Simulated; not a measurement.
# Offsets and T(E) for LiH/LiF, part 3 of 3

Is the second crystal in LiH/LiF a barrier for electrons, for holes, or both? The lead is LiH rock salt(001) and the layer set into it LiF rock salt(001), on a common net of side 2.878 Å (+1.5 % and +0.0 % against typed lattice constants near PBE's). Layer spacings come from each crystal relaxed along the normal on that net, and the joins take the mean spacing. The first steps treat the bulk crystals alone. r2SCAN has lattice constants of its own, so the true strain differs.

r2SCAN DFT, plane waves, PAW files (the session's first sound run).

So far. Step 13 (Relaxing the interfaces): The largest force component on a free atom ends at 0.013 eV/Å. Step 14 (T(E) with relaxed joins, stack LiH 9 / LiF 8, barrier …): At the listed wavevectors the lead's channels close after +0.12 eV and open again at +3.63 eV (grid energies). At +3.83 eV, 0.2 eV over the upper of these grid energies, the mean transmission is 2.2e-17, and at -0.08 eV it is 2.2e-14. In the worse lead the potential repeats within 1 meV, which the program lets pass.

The structure was built from a prototype and need not be the compound's stable phase.

## 15. Band offsets on the relaxed joins

This step: Band offsets by the line-up of averaged potentials, r2SCAN DFT, plane waves, PAW files.

The spacings at the joins set the interface dipole, so the alignment is repeated on the relaxed stack.

align.yaml reads:

```yaml
offset:
  left: { bulk: { run: LiH.run }, window: [6.471, 10.457], period: 1.9929 }
  right: { bulk: { run: LiF.run }, window: [23.346, 27.285], period: 1.9695 }
  interface: { run: relaxed.run, axis: 3 }
```

Launch:

```sh
> dft align-bands align.yaml -- --threads 4 --pin off
```

The job ended after 0.1 s (4 threads of Intel Xeon Platinum 8259CL at 2.50GHz (Skylake/Cascade Lake), shared host).

This step gave:

```yaml
valence_band_offset: -4.175 eV
conduction_band_offset: 2.423 eV
line_up_of_the_mean_potentials: -2.704 eV
climb_of_the_potential_across_the_left_window: 5.02e-4 eV
climb_of_the_potential_across_the_right_window: 5.42e-5 eV
```

The valence offset is -4.18 eV. Inside the windows the averaged potential varies by 0.005 eV at most, within the program's limit of 0.03 eV. By hand: the valence edge lies +0.136 eV from the mean potential in the first crystal and -1.335 eV in the second, and the means differ by -2.704 eV across the join, so the offset is (-1.335) − (+0.136) + (-2.704) = -4.175 eV.

## 16. The same cell, other settings: output.transmission.temperature = 900.0

This step: r2SCAN DFT, plane waves, PAW files; ballistic transmission by layer matching, the first crystal as both leads; changed: output.transmission.temperature = 900.0.

System of this step: LiH (9) / LiF (2). The cell holds 22 atoms: 9 H, 11 Li and 2 F. Its edges and angles: a = 2.878 Å, b = 2.878 Å, c = 21.969 Å, α = 86.2°, β = 86.2°, γ = 90.0°. Regions: 0: LiH, 18 atoms (9 H and 9 Li); 1: LiF, 4 atoms (2 F and 2 Li). The structure's axis is c.

This run repeats an earlier one, its twin (the barrier run, LiH 9 / LiF 2), with one setting changed (output.transmission.temperature; files written aside). It is meant to test how the leads' temperature enters. Where the input is shown as a difference, that is against the step before, not the twin.

input.yaml reads:

```yaml
crystal:
  lattice:
    - [2.878, 0.0, 0.0]
    - [0.0, 2.878, 0.0]
    - [1.439, 1.439, 21.8748748061]
  atoms:
    - { symbol: H, position: [0.0, 0.0, 0.0] }
    - { symbol: Li, position: [0.5, 0.5, 0.0] }
    - { symbol: H, position: [0.4544484278, 0.4544484278, 0.0911031444] }
    - { symbol: Li, position: [-0.0455515722, -0.0455515722, 0.0911031444] }
    - { symbol: H, position: [-0.0911031444, -0.0911031444, 0.1822062889] }
    - { symbol: Li, position: [0.4088968556, 0.4088968556, 0.1822062889] }
    - { symbol: H, position: [0.3633452834, 0.3633452834, 0.2733094333] }
    - { symbol: Li, position: [-0.1366547166, -0.1366547166, 0.2733094333] }
    - { symbol: H, position: [-0.1822062889, -0.1822062889, 0.3644125777] }
    - { symbol: Li, position: [0.3177937111, 0.3177937111, 0.3644125777] }
    - { symbol: H, position: [0.2722421389, 0.2722421389, 0.4555157222] }
    - { symbol: Li, position: [-0.2277578611, -0.2277578611, 0.4555157222] }
    - { symbol: H, position: [-0.2733094333, -0.2733094333, 0.5466188666] }
    - { symbol: Li, position: [0.2266905667, 0.2266905667, 0.5466188666] }
    - { symbol: H, position: [0.1811389945, 0.1811389945, 0.637722011] }
    - { symbol: Li, position: [-0.3188610055, -0.3188610055, 0.637722011] }
    - { symbol: H, position: [-0.3644125777, -0.3644125777, 0.7288251554] }
    - { symbol: Li, position: [0.1355874223, 0.1355874223, 0.7288251554] }
    - { symbol: F, position: [0.0903026737, 0.0903026737, 0.8193946527] }
    - { symbol: Li, position: [-0.4096973263, -0.4096973263, 0.8193946527] }
    - { symbol: F, position: [-0.4547152514, -0.4547152514, 0.9094305028] }
    - { symbol: Li, position: [0.0452847486, 0.0452847486, 0.9094305028] }
kpoints:
  mp_grid: { grid: [8, 8, 1] }
scf:
  occupations: { method: fixed }
  max_iter: 120
hamiltonian:
  xc: r2scan
output:
  eigenvalues: true
  transmission:
    leads: [[8, 10]]
    kpoints: [[0.0, 0.0], [0.5, 0.5]]
    e_range: [-1.5, 5.4]
    de: 0.09
    temperature: 900.0
  write_potential: true
  write_density: true
  volumetric_format: npy
```

Launch:

```sh
> dft run input.yaml --threads 4 --pin off --max-ram 10240MiB --backend cpu --events-out ev --progress --plain --runs-dir out
```

The job ended after 34 s (4 threads; peak memory 1.5 GiB; 2.2 min of CPU time).

Numbers from this step:

- free energy: -4034.6876 eV
- Fermi energy: 0.9738 eV
- gap on the k-mesh: 3.723 eV
- potential step in the lower lead: 1.2 meV

One spin. Table of transmission, mean over the listed wavevectors by energy, zero at the Fermi level of the second SCF:

```
energy (eV)  transmission, mean over the listed wavevectors
      -3.40                                         0.00446
      -3.22                                         0.00388
      -3.04                                         0.00336
      -2.86                                         0.00288
      -2.68                                         0.00244
      -2.50                                         0.00201
      -2.32                                         0.00159
      -2.14                                         0.00115
      -1.96                                         0.00152
      -1.78                                          1.8e-4
      -1.51                                               0
      -1.33                                               0
      -1.15                                               0
      -0.97                                               0
      -0.79                                               0
      -0.61                                               0
      -0.43                                               0
      -0.25                                               0
      -0.07                                               0
       0.02                                               0
       0.11                                               0
       0.29                                               0
       0.47                                               0
       0.65                                               0
       0.83                                               0
       1.01                                               0
       1.19                                               0
       1.37                                               0
       1.55                                               0
       1.82                                          4.0e-5
       2.00                                          1.1e-4
       2.18                                         0.00544
       2.36                                          0.0100
       2.54                                          0.0141
       2.72                                          0.0180
       2.90                                          0.0219
       3.08                                          0.0261
       3.26                                          0.0307
       3.44                                          0.0359
```

The transmission at the Fermi level of the second SCF comes to 0. At the computed energies it stays below 0.01 from -3.40 to 2.27 eV, and perhaps beyond the range computed.

## 17. What came out

```json
{"valence-band offset (barrier less lead)": "-4.07 eV", "conduction-band offset (barrier less lead)": "2.52 eV", "valence-band offset, relaxed joins": "-4.18 eV", "conduction-band offset, relaxed joins": "2.42 eV"}
```

On joins as laid the valence offset is -4.07 eV and the conduction offset +2.52 eV. The second crystal's gap straddles the lead's (type I), so it is a barrier for electrons and for holes. Relaxing the joins leaves the cell's gap unchanged within 5 meV. The offsets join the lowest edges, whatever their valley, so carriers of one wavevector can meet a higher barrier. On relaxed joins the offsets are -4.18 and +2.42 eV, of the same type. r2SCAN still narrows gaps, if less than LDA and GGA do, and that error enters the offsets. The transmission is the mean over the listed wavevectors alone, without spin-orbit coupling.

[Logs are printed without paths, hosts, clocks, repeated set-up lines and the standing remarks that a program may print on its own settings, such as how far it seeks lower states.]

[Hosts, paths, dates, database ids (printed as entryN), source tags and the programs' standing remarks are cut or masked in the printed files.]
